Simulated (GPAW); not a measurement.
# Li K-edge XANES of Li3Au (Fm-3m), part 2 of 3

What does one-electron theory with a core hole give for the Li K edge of Li3Au (Fm-3m)?

GPAW 26.7.0; X-ray absorption from dipole matrix elements to empty bands, plane-wave PAW LDA.

So far. Step 4 (Spectrum without a core hole, Li atom 3): Main maxima below 24 eV (height): 0.8 eV (0.69), 7.1 eV (1.37) and 12.2 eV (1.87). 

## (5) Supercell without a hole, the energy reference

Level of this step: plane-wave PAW DFT, LDA, self-consistent field (GPAW).

The photon energy needs a difference of total energies, so the cell and mesh of the coming hole run are first run without a hole.

Contents of scf.py:

```python
import numpy as np
from ase import Atoms
from ase.parallel import parprint, paropen
from gpaw import GPAW, PW, FermiDirac, Mixer, MixerDif, setup_paths
from gpaw.test import gen
setup_paths.insert(0, '.')
gen('Li', name='nch1s', xcname='LDA', corehole=(1, 0, 0), write_xml=True)
from gpaw.mpi import world
world.barrier()

atoms = Atoms('Au4Li12',
    cell=[[0, -6.302, 0],
     [-6.302, 0, 0],
     [0, 0, -6.302]],
    scaled_positions=[[0, 0, 0],
     [0.5, 0, 0.5],
     [0, 0.5, 0.5],
     [0.5, 0.5, 0],
     [0.5, 0.5, 0.5],
     [0, 0.5, 0],
     [0.5, 0, 0],
     [0, 0, 0.5],
     [0.25, 0.25, 0.25],
     [0.75, 0.25, 0.75],
     [0.25, 0.75, 0.75],
     [0.75, 0.75, 0.25],
     [0.75, 0.75, 0.75],
     [0.25, 0.75, 0.25],
     [0.75, 0.25, 0.25],
     [0.25, 0.25, 0.75]],
    pbc=True)
atoms.calc = calc = GPAW(legacy_gpaw=True, mode=PW(500, force_complex_dtype=True), xc='LDA', setups={4: 'nch1s'},
    kpts={'size': (4, 4, 4), 'gamma': True}, occupations=FermiDirac(0.1),
    charge=0, mixer=Mixer(0.1, 5, 50), maxiter=150,
    convergence={'density': 0.0001, 'eigenstates': 1e-6}, txt='scf.txt')
energy = atoms.get_potential_energy() + calc.get_reference_energy()
ef = calc.get_fermi_level()
out = dict(energy=energy, fermi=ef, forces=atoms.get_forces().tolist())
parprint(f'all-electron energy {energy:.4f} eV, Fermi level {ef:.4f} eV')
ev = np.array([[calc.get_eigenvalues(k, s) for k in range(len(calc.get_ibz_k_points()))] for s in range(calc.get_number_of_spins())])
out['homo'], out['lumo'], out['counts'] = ev[ev < ef].max(), ev[ev > ef].min(), sorted(set((ev < ef).sum((0, 2)).tolist()))
out['filled'] = (ev[:, 0] < ef).sum(1).tolist()
import json
with paropen('out.json', 'w') as f:
    json.dump(out, f)
```

Run with:

```console
OMP_NUM_THREADS=1 mpirun -n 4 gpaw python scf.py
```

Numbers of over 12 decimals in the logs are rounded to 6 here.

The program printed:

```text
Input parameters:
  convergence: {density: 0.0001,
                eigenstates: 1e-06}
  kpts: {gamma: True,
         size: (4, 4, 4)}
  maxiter: 150
  mixer: {backend: pulay,
          beta: 0.1,
          method: separate,
          nmaxold: 5,
          weight: 50}
  mode: {ecut: 500.0,
         force_complex_dtype: True,
         name: pw}
  occupations: {fixmagmom: False,
                name: fermi-dirac,
[...]
2s(1) :    -0.105610     0.995217
*s    :     0.894390
2p(0) :    -0.041382     0.995581
*p    :     0.958618
*d    :     0.000000
--------------------------------

Diagonalizing with gridspacing h=0.050

state   all-electron     PAW
-------------------------------
2s:      -0.105610    -0.105589
2p:      -0.041382    -0.041286
*d:                    0.026692
*f:                    0.061621
-------------------------------
all-electron energy -2067697.9572 eV, Fermi level 3.1873 eV
[key lines of the parts left out:]
Converged after 26 iterations.
Dipole moment: (0.000000, 0.000000, 0.000000) |e|*Ang
Free energy:    -48.427615
Fermi level: 3.18730
```

Wall time 25 s (4 MPI ranks of AMD EPYC 7R13 (Zen 3), shared host); peak memory 0.26 GiB; 1.7 min of CPU time.

Reference energy: -2067697.957 eV with the cores included.

## (6) Spectrum with XCH, Li atom 2

The holes are 6.3 Å apart. In GPAW the data set carries the hole's charge, so charge=0 means a charged cell and charge=-1 a neutral one. The excited electron is kept in the cell, where it fills the lowest empty states and screens the hole. After the field has converged, empty bands are computed with the density fixed and the dipole matrix elements are summed.

Contents of xas.py:

```python
import numpy as np
from ase import Atoms
from ase.parallel import parprint, paropen
from gpaw import GPAW, PW, FermiDirac, Mixer, MixerDif, setup_paths
from gpaw.test import gen
setup_paths.insert(0, '.')
gen('Li', name='fch1s', xcname='LDA', corehole=(1, 0, 1), write_xml=True)
from gpaw.mpi import world
world.barrier()

atoms = Atoms('Au4Li12',
    cell=[[0, -6.302, 0],
     [-6.302, 0, 0],
     [0, 0, -6.302]],
    scaled_positions=[[0, 0, 0],
     [0.5, 0, 0.5],
     [0, 0.5, 0.5],
     [0.5, 0.5, 0],
     [0.5, 0.5, 0.5],
     [0, 0.5, 0],
     [0.5, 0, 0],
     [0, 0, 0.5],
     [0.25, 0.25, 0.25],
     [0.75, 0.25, 0.75],
     [0.25, 0.75, 0.75],
     [0.75, 0.75, 0.25],
     [0.75, 0.75, 0.75],
     [0.25, 0.75, 0.25],
     [0.75, 0.25, 0.25],
     [0.25, 0.25, 0.75]],
    pbc=True)
atoms.calc = calc = GPAW(legacy_gpaw=True, mode=PW(500, force_complex_dtype=True), xc='LDA', setups={4: 'fch1s'},
    kpts={'size': (4, 4, 4), 'gamma': True}, occupations=FermiDirac(0.1),
    charge=-1, mixer=Mixer(0.1, 5, 50), maxiter=150,
    convergence={'density': 0.0001, 'eigenstates': 1e-6}, txt='scf.txt')
energy = atoms.get_potential_energy() + calc.get_reference_energy()
ef = calc.get_fermi_level()
out = dict(energy=energy, fermi=ef, forces=atoms.get_forces().tolist())
parprint(f'all-electron energy {energy:.4f} eV, Fermi level {ef:.4f} eV')
ev = np.array([[calc.get_eigenvalues(k, s) for k in range(len(calc.get_ibz_k_points()))] for s in range(calc.get_number_of_spins())])
out['homo'], out['lumo'], out['counts'] = ev[ev < ef].max(), ev[ev > ef].min(), sorted(set((ev < ef).sum((0, 2)).tolist()))
out['filled'] = (ev[:, 0] < ef).sum(1).tolist()

from ase.units import Ha
from gpaw.xas import dipole_matrix_elements
nb = int(calc.get_number_of_electrons() / 2) + 151
top, nb = nb, nb + 8 + nb // 12
nscf = calc.fixed_density(kpts={'size': (5, 5, 5), 'gamma': True}, nbands=nb,
    convergence={'bands': top, 'eigenstates': 5e-3}, maxiter=60, txt='nscf.txt')
cell = atoms.cell.array
ops = [cell.T @ U.T @ np.linalg.inv(cell.T) for U in nscf.wfs.kd.symmetry.op_scc]
E = np.arange(-6, 34, 0.1)
fwhm = np.interp(E, [4, 25], [0.9, 3.5])
Y, X, zero, highest = 0, 0, 1e9, 1e9
for spin in range(nscf.get_number_of_spins()):
    wfs = nscf.wfs
    mine = wfs.bd.get_slice()  # this rank's bands
    A = dipole_matrix_elements(wfs.setups[4])
    eps = np.zeros((wfs.kd.nibzkpts, nb))
    d = np.zeros((3, A.shape[1], wfs.kd.nibzkpts, nb), complex)
    for kpt in wfs.kpt_u:
        if kpt.s == spin and 4 in kpt.P_ani:
            eps[kpt.k, mine] = kpt.eps_n * Ha
            d[:, :, kpt.k, mine] = (kpt.weight * wfs.nspins / 2) ** 0.5 * np.inner(A, kpt.P_ani[4])
    world.sum(eps)
    world.sum(d)
    T = np.einsum('amkn,bmkn->abkn', d, d.conj()).real
    T = sum(np.einsum('ai,ijkn,bj->abkn', R, T, R) for R in ops) / len(ops)
    empty = eps > ef
    zero, highest = min(zero, eps[empty].min()), min(highest, eps[:, top - 1].min())
    lines = [(eps, T, empty)] if spin == 0 else lines + [(eps, T, empty)]
for eps, T, empty in lines:
    f = np.einsum('aakn->akn', T).reshape(3, -1)
    x = eps.ravel() - zero
    w = np.interp(x, E, fwhm) / 2.35482
    g = np.exp(-0.5 * ((E[:, None] - x) / w) ** 2) / (w * (2 * np.pi) ** 0.5)
    Y = Y + (f * empty.ravel()) @ g.T
    X = X + (f * ~empty.ravel()) @ g.T
out.update(E=E.round(2).tolist(), xas=Y.tolist(), xes=X.tolist(), zero=zero, valid=highest - zero, nk=len(eps), nb=nb)
for i in range(0, len(E), 10):
    parprint(f'{E[i]:7.2f}', *(f'{v:10.3e}' for v in Y[:, i]))
import json
with paropen('out.json', 'w') as f:
    json.dump(out, f)
```

Run with:

```console
OMP_NUM_THREADS=1 mpirun -n 4 gpaw python xas.py
```

The program printed:

```text
Input parameters:
  charge: -1
  convergence: {density: 0.0001,
                eigenstates: 1e-06}
  kpts: {gamma: True,
         size: (4, 4, 4)}
  maxiter: 150
  mixer: {backend: pulay,
          beta: 0.1,
          method: separate,
          nmaxold: 5,
          weight: 50}
  mode: {ecut: 500.0,
         force_complex_dtype: True,
         name: pw}
  occupations: {fixmagmom: False,
                name: fermi-dirac,
                width: 0.1}
  setups: {4: fch1s}

Initialize ...

[... PAW data sets ...]

Reference energy: -2067582.208693  # eV

Spin-paired calculation

[... convergence settings ...]
Symmetries present (total): 48
  [... symmetry matrices ...]

64 k-points: 4 x 4 x 4 Monkhorst-Pack grid + [1/8,1/8,1/8]
10 k-points in the irreducible part of the Brillouin zone
       k-points in crystal coordinates                weights
   0:     0.00000000    0.00000000    0.00000000          1/64
   1:     0.25000000    0.00000000    0.00000000          6/64
   2:     0.25000000    0.25000000    0.00000000         12/64
   3:     0.25000000    0.25000000    0.25000000          8/64
   4:     0.50000000    0.00000000    0.00000000          3/64
   5:     0.50000000    0.25000000    0.00000000         12/64
   6:     0.50000000    0.25000000    0.25000000         12/64
   7:     0.50000000    0.50000000    0.00000000          3/64
   8:     0.50000000    0.50000000    0.25000000          6/64
   9:     0.50000000    0.50000000    0.50000000          1/64

Wave functions: Plane wave expansion
  Cutoff energy: 500.000 eV
  Number of coefficients (min, max): 6272, 6403
  Pulay-stress correction: 0.000000 eV/Ang^3 (de/decut=0.000000)
  Using FFTW library
  Wavefunction extrapolation:
    Improved wavefunction reuse through dual PAW basis

Occupation numbers: Fermi-Dirac:
  width: 0.1000  # eV

Eigensolver
   Davidson(niter=2)

Densities:
  Coarse grid: 35*35*35 grid
  Fine grid: 70*70*70 grid
  Total Charge: 0.000000

Density mixing:
  Method: separate
  Backend: pulay
  Linear mixing parameter: 0.1
  old densities: 5
  Width of damping distribution: 1.1
  Damping of long wavelength oscillations: 50

[... Hamiltonian set-up ...]
Number of atoms: 16
Number of atomic orbitals: 84
Number of bands in calculation: 39
Number of valence electrons: 57
Bands to converge: occupied

... initialized

Initializing position-dependent things.

Density initialized from atomic densities
Creating initial wave functions:
  39 bands from LCAO basis set

             Li      Au
            Au     Li

         Li     Li
       Li    AuLi    Li
            Li     Au

         Li     Li
       Li      Li

Atomic positions and initial magnetic moments

Positions:
   0 Au     0.000000    0.000000    0.000000    ( 0.0000,  0.0000,  0.0000)
   1 Au     0.000000   -3.151000   -3.151000    ( 0.0000,  0.0000,  0.0000)
   2 Au    -3.151000    0.000000   -3.151000    ( 0.0000,  0.0000,  0.0000)
   3 Au    -3.151000   -3.151000    0.000000    ( 0.0000,  0.0000,  0.0000)
   4 Li    -3.151000   -3.151000   -3.151000    ( 0.0000,  0.0000,  0.0000)
   5 Li    -3.151000    0.000000    0.000000    ( 0.0000,  0.0000,  0.0000)
   6 Li     0.000000   -3.151000    0.000000    ( 0.0000,  0.0000,  0.0000)
[...]
13 Li    -4.726500   -1.575500   -1.575500    ( 0.0000,  0.0000,  0.0000)
  14 Li    -1.575500   -4.726500   -1.575500    ( 0.0000,  0.0000,  0.0000)
  15 Li    -1.575500   -1.575500   -4.726500    ( 0.0000,  0.0000,  0.0000)

Unit cell:
           periodic     x           y           z      points  spacing
  1. axis:    yes    0.000000   -6.302000    0.000000    35     0.1801
  2. axis:    yes   -6.302000    0.000000    0.000000    35     0.1801
  3. axis:    yes    0.000000    0.000000   -6.302000    35     0.1801

  Lengths:   6.302000   6.302000   6.302000
  Angles:   90.000000  90.000000  90.000000

Effective grid spacing dv^(1/3) = 0.1801

iter:   1   -78.356528
iter:   2   -63.989362   -0.26  -0.75
iter:   3   -58.914034   -0.14  -1.01
iter:   4   -58.821117   -0.92  -1.44
iter:   5   -58.765427   -2.37  -1.64
iter:   6   -58.807834   -1.70  -1.72
iter:   7   -58.703702   -1.65  -1.86
iter:   8   -58.680990   -3.28  -2.26
iter:   9   -58.684267c  -3.33  -2.47
iter:  10   -58.683858c  -3.79  -2.82
iter:  11   -58.681733c  -3.95  -2.90
iter:  12   -58.681539c  -4.56  -3.09
iter:  13   -58.681567c  -5.35  -3.26
iter:  14   -58.681458c  -5.61  -3.36
iter:  15   -58.681492c  -6.03c -3.57
iter:  16   -58.681433c  -6.69c -3.69
iter:  17   -58.681438c  -6.83c -4.05c

Converged after 17 iterations.

Dipole moment: (0.000000, 0.000000, 0.000000) |e|*Ang

Energy contributions relative to reference atoms: (reference = -2067582.208693)

Kinetic:        -37.847074
Potential:      +27.221169
External:        +0.000000
XC:             -48.496823
Entropy (-ST):   -0.151376
Local:           +0.516979
SIC:             +0.000000
--------------------------
Free energy:    -58.757126
Extrapolated:   -58.681438

Showing only first 2 kpts
 Kpt  Band  Eigenvalues  Occupancy
  0    26      1.67040    2.00000
  0    27      2.97134    1.93895
  0    28      2.97134    1.93895
  0    29      2.97134    1.93895

  1    26      2.64274    1.99765
  1    27      2.94513    1.95269
  1    28      2.94513    1.95269
[...]
Fermi level: 3.31716

No gap
No difference between direct/indirect transitions

Forces in eV/Ang:
  0 Au    0.00000    0.00000    0.00000
  1 Au   -0.00000    0.00000   -0.00000
  2 Au    0.00000    0.00000    0.00000
  3 Au    0.00000   -0.00000    0.00000
  4 Li    0.00000   -0.00000    0.00000
  5 Li    0.00000   -0.00000   -0.00000
  6 Li   -0.00000   -0.00000   -0.00000
[...]
13 Li    0.07440   -0.07440   -0.07440
 14 Li   -0.07440    0.07440   -0.07440
 15 Li   -0.07440   -0.07440    0.07440
Scalar-relativistic atomic LDA calculation for Li (Lithium, Z=3)
Core hole in 1s state (1s occupation: 1.0)
300 radial gridpoints.
|------------------------------------------------|
|------------------------------------------------|
[... the atom generator's iteration count ...]

Energy contributions:
-------------------------
Kinetic:       +4.802428
XC:            -0.868730
Potential:     -8.792701
-------------------------
Total:         -4.859003

state      eigenvalue         ekin         rmax
-----------------------------------------------
1s^1.0 :    -3.111117     4.172383        0.342
2s^1.0 :    -0.451969     0.630045        2.146
2p^0.0 :    -0.373048     0.566752        1.896
-----------------------------------------------
(units: Bohr and Hartree)

Generating PAW setup
Kinetic energy of the core from tauc = 4.172937
Cutoffs:
rc(s)=2.000
rc(p)=2.000
rc(d)=2.000
rc(vbar)=1.800
rc(comp)=2.000
rc(nct)=2.000

Kinetic energy of the core states: 4.172383
Charge: 1.0
Core electrons: 1.0
Valence electrons: 1.0
Pseudo-core charge: 0.040575
Shape function alpha=2.500
Pseudo-electron charge 1.068451
state    eigenvalue         norm
--------------------------------
2s(1) :    -0.451969     1.027876
*s    :     0.548031
2p(0) :    -0.373048     0.945113
*p    :     0.626952
*d    :     0.000000
--------------------------------

Diagonalizing with gridspacing h=0.050

state   all-electron     PAW
-------------------------------
2s:      -0.451969    -0.451984
2p:      -0.373048    -0.373160
*d:                   -0.093511
*f:                   -0.020693
-------------------------------
all-electron energy -2067640.8901 eV, Fermi level 3.3172 eV
[...]
31.00  1.085e-03  1.085e-03  1.085e-03
  32.00  1.030e-03  1.030e-03  1.030e-03
  33.00  1.033e-03  1.033e-03  1.033e-03
```

Elapsed: 55 s, on 4 MPI ranks; peak memory 0.36 GiB; 3.7 min of CPU time.

The Li K spectrum, Li atom 2, excited-electron core hole (neutral cell) (energy from the lowest empty level; intensity scaled to a mean of 1 over the first 20 eV):

```
E (eV)  intensity
  -2.0       0.00
  -1.4       0.00
  -0.8       0.02
  -0.2       0.33
   0.4       0.81
   1.0       0.75
   1.6       1.17
   2.2       0.76
   2.8       1.06
   3.4       2.05
   4.0       2.06
   4.6       0.86
   5.2       0.99
   5.8       1.61
   6.4       1.79
   7.0       1.23
   7.6       0.96
   8.2       1.04
   8.8       1.13
   9.4       1.09
  10.0       1.04
  10.6       1.11
  11.2       1.30
  11.8       1.48
  12.4       1.49
  13.0       1.31
  13.6       1.05
  14.2       0.80
  14.8       0.62
  15.4       0.51
  16.0       0.45
  16.6       0.42
  17.2       0.41
  17.8       0.40
  18.4       0.40
  19.0       0.43
  19.6       0.50
  20.2       0.61
  20.8       0.72
  21.4       0.82
  22.0       0.88
  22.6       0.88
  23.2       0.83
  23.8       0.75
  24.4       0.66
  25.0       0.58
  25.6       0.52
  26.2       0.48
  26.8       0.47
  27.4       0.46
  28.0       0.46
  28.6       0.46
  29.2       0.45
  29.8       0.43
  30.4       0.41
  31.0       0.39
  31.6       0.37
```

Main maxima below 24 eV (height): 0.4 eV (0.81), 1.6 eV (1.17), 3.7 eV (2.34), 6.2 eV (1.84), 8.9 eV (1.13), 12.1 eV (1.51) and 22.3 eV (0.88). 

The total-energy difference is 57.07 eV. One term is added: -3.34 eV, since the hole is spin-paired here and a spin-polarised one costs that much less in the free atom (computed apart). The photon energy is then 53.73 eV. The tabulated edge of the element is 54.7 eV. The functional leaves an error in such absolute values: in the free atom LDA prices this hole 1.0 eV below PBE (computed apart), and PBE is itself good to a few eV.

## (7) Spectrum with XCH, Li atom 3

The holes are 6.3 Å apart. The excited electron is kept in the cell, where it fills the lowest empty states and screens the hole. After the field has converged, empty bands are computed with the density fixed and the dipole matrix elements are summed.

xas.py, as its differences from that of step 6:

```diff
@@ -31,3 +31,3 @@
     pbc=True)
-atoms.calc = calc = GPAW(legacy_gpaw=True, mode=PW(500, force_complex_dtype=True), xc='LDA', setups={4: 'fch1s'},
+atoms.calc = calc = GPAW(legacy_gpaw=True, mode=PW(500, force_complex_dtype=True), xc='LDA', setups={8: 'fch1s'},
     kpts={'size': (4, 4, 4), 'gamma': True}, occupations=FermiDirac(0.1),
@@ -57,3 +57,3 @@
     mine = wfs.bd.get_slice()  # this rank's bands
-    A = dipole_matrix_elements(wfs.setups[4])
+    A = dipole_matrix_elements(wfs.setups[8])
     eps = np.zeros((wfs.kd.nibzkpts, nb))
@@ -61,5 +61,5 @@
     for kpt in wfs.kpt_u:
-        if kpt.s == spin and 4 in kpt.P_ani:
+        if kpt.s == spin and 8 in kpt.P_ani:
             eps[kpt.k, mine] = kpt.eps_n * Ha
-            d[:, :, kpt.k, mine] = (kpt.weight * wfs.nspins / 2) ** 0.5 * np.inner(A, kpt.P_ani[4])
+            d[:, :, kpt.k, mine] = (kpt.weight * wfs.nspins / 2) ** 0.5 * np.inner(A, kpt.P_ani[8])
     world.sum(eps)
```

The program printed:

```text
Input parameters:
  charge: -1
  convergence: {density: 0.0001,
                eigenstates: 1e-06}
  kpts: {gamma: True,
         size: (4, 4, 4)}
  maxiter: 150
  mixer: {backend: pulay,
          beta: 0.1,
          method: separate,
          nmaxold: 5,
          weight: 50}
  mode: {ecut: 500.0,
         force_complex_dtype: True,
         name: pw}
  occupations: {fixmagmom: False,
[...]
*p    :     0.626952
*d    :     0.000000
--------------------------------

Diagonalizing with gridspacing h=0.050

state   all-electron     PAW
-------------------------------
2s:      -0.451969    -0.451984
2p:      -0.373048    -0.373160
*d:                   -0.093511
*f:                   -0.020693
-------------------------------
all-electron energy -2067641.4964 eV, Fermi level 3.2792 eV
[...]
32.00  1.209e-03  1.209e-03  1.209e-03
  33.00  1.193e-03  1.193e-03  1.193e-03
[key lines of the parts left out:]
Converged after 18 iterations.
Dipole moment: (-0.013623, -0.013623, -0.013623) |e|*Ang
Free energy:    -59.365644
Fermi level: 3.27923
```

Elapsed: 84 s, on 4 MPI ranks; peak memory 0.51 GiB; 5.6 min of CPU time.

The Li K spectrum, Li atom 3, excited-electron core hole (neutral cell) (energy from the lowest empty level; intensity scaled to a mean of 1 over the first 20 eV):

```csv
E (eV),intensity
-2.0,0.00
-1.4,0.00
-0.8,0.02
-0.2,0.36
0.4,0.96
1.0,0.98
1.6,0.94
2.2,0.49
2.8,0.30
3.4,0.47
4.0,0.60
4.6,1.25
5.2,1.81
5.8,2.42
6.4,2.13
7.0,1.42
7.6,1.07
8.2,1.09
8.8,1.25
9.4,1.33
10.0,1.47
10.6,1.66
11.2,1.60
11.8,1.33
12.4,1.06
13.0,0.91
13.6,0.84
14.2,0.83
14.8,0.80
15.4,0.71
16.0,0.60
16.6,0.50
17.2,0.45
17.8,0.44
18.4,0.45
19.0,0.47
19.6,0.49
20.2,0.52
20.8,0.57
21.4,0.61
22.0,0.64
22.6,0.67
23.2,0.69
23.8,0.70
24.4,0.71
25.0,0.71
25.6,0.69
26.2,0.64
26.8,0.58
27.4,0.53
28.0,0.49
28.6,0.47
29.2,0.47
29.8,0.47
30.4,0.46
31.0,0.45
31.6,0.44
```

Main maxima below 24 eV (height): 0.7 eV (1.04), 5.9 eV (2.46) and 10.8 eV (1.67). 

The total-energy difference is 56.46 eV. With the free-atom term of -3.34 eV for this edge, the photon energy is 53.12 eV.

(Continued in part 3 of 3.)

[Banner, clock and machine lines of the logs are left out without a mark of their own.]

[Logs are printed without paths, hosts, clocks, repeated set-up lines and the standing remarks that a program may print on its own settings, such as how far it seeks lower states.]

[Hosts, paths, dates, database ids (printed as entryN), source tags and the programs' standing remarks are cut or masked in the printed files.]

[Lists of maxima count a maximum above −3 eV only where it reaches 4 % of the highest in the window and stands out from its surroundings by 2 % of it (1.5 % where it reaches 55 %); shoulders and weaker maxima are passed over, and of the rest the first, up to two pre-edge ones and the few strongest are named.]
